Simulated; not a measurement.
Records of electronic-structure calculations.

```
! title: (CdS)3(CdSe)1 [0001] superlattice, started as wurtzite: from the cell to its phonons
! method: DFT PBEsol, scalar-relativistic, plane waves, PAW
! program: unnamed code
! settings of one run: cutoff 420 eV, 6×6×2 k-mesh, fixed occupations
! cost: 5 runs, 23 min in all on 8 threads of Arm Neoverse V1, shared host (the runs of this entry)
! notes: The structure was built from a prototype and need not be the compound’s stable phase. The program’s warnings: field response mesh resolution. With the field response the log warns that the k mesh is coarse for the force constants too, so the frequencies may not be converged. The starting cell was built on a prototype and not taken from a measurement, so the phase need not exist. These are harmonic frequencies at zero temperature: anharmonic shifts, linewidths and thermal expansion are left out.
! space group after relaxation (within 0.01 Å): P3m1
! volume per atom: 25.5 Å³
! gap on the k-mesh: 0.732 eV
! highest optical mode at the zone centre (no LO-TO term): 291 cm⁻¹
! top of the zone-centre spectrum with the field: 291 cm⁻¹
! lowest optical zone-centre mode: 29.8 cm⁻¹
! mean high-frequency dielectric constant: 6.67
! mean static dielectric constant: 10.0
! largest Born charge (third of the trace): -2.20 e
! imaginary modes at Γ (the only wavevector solved): none
CELL_PARAMETERS angstrom
4.16699 0.00000 0.00000
-2.08350 3.60872 0.00000
0.00000 0.00000 13.58099
ATOMIC_POSITIONS crystal
Cd 0.33333 0.66667 0.00815
Cd 0.66667 0.33333 0.25224
Cd 0.33333 0.66667 0.49695
Cd 0.66667 0.33333 0.74161
S 0.33333 0.66667 0.19373
S 0.66667 0.33333 0.43844
S 0.33333 0.66667 0.68317
Se 0.66667 0.33333 0.93571
```

[Logs are printed without paths, hosts, clocks, repeated set-up lines and the standing remarks that a program may print on its own settings, such as how far it seeks lower states.]

[Hosts, paths, dates, database ids (printed as entryN), source tags and the programs' standing remarks are cut or masked in the printed files.]
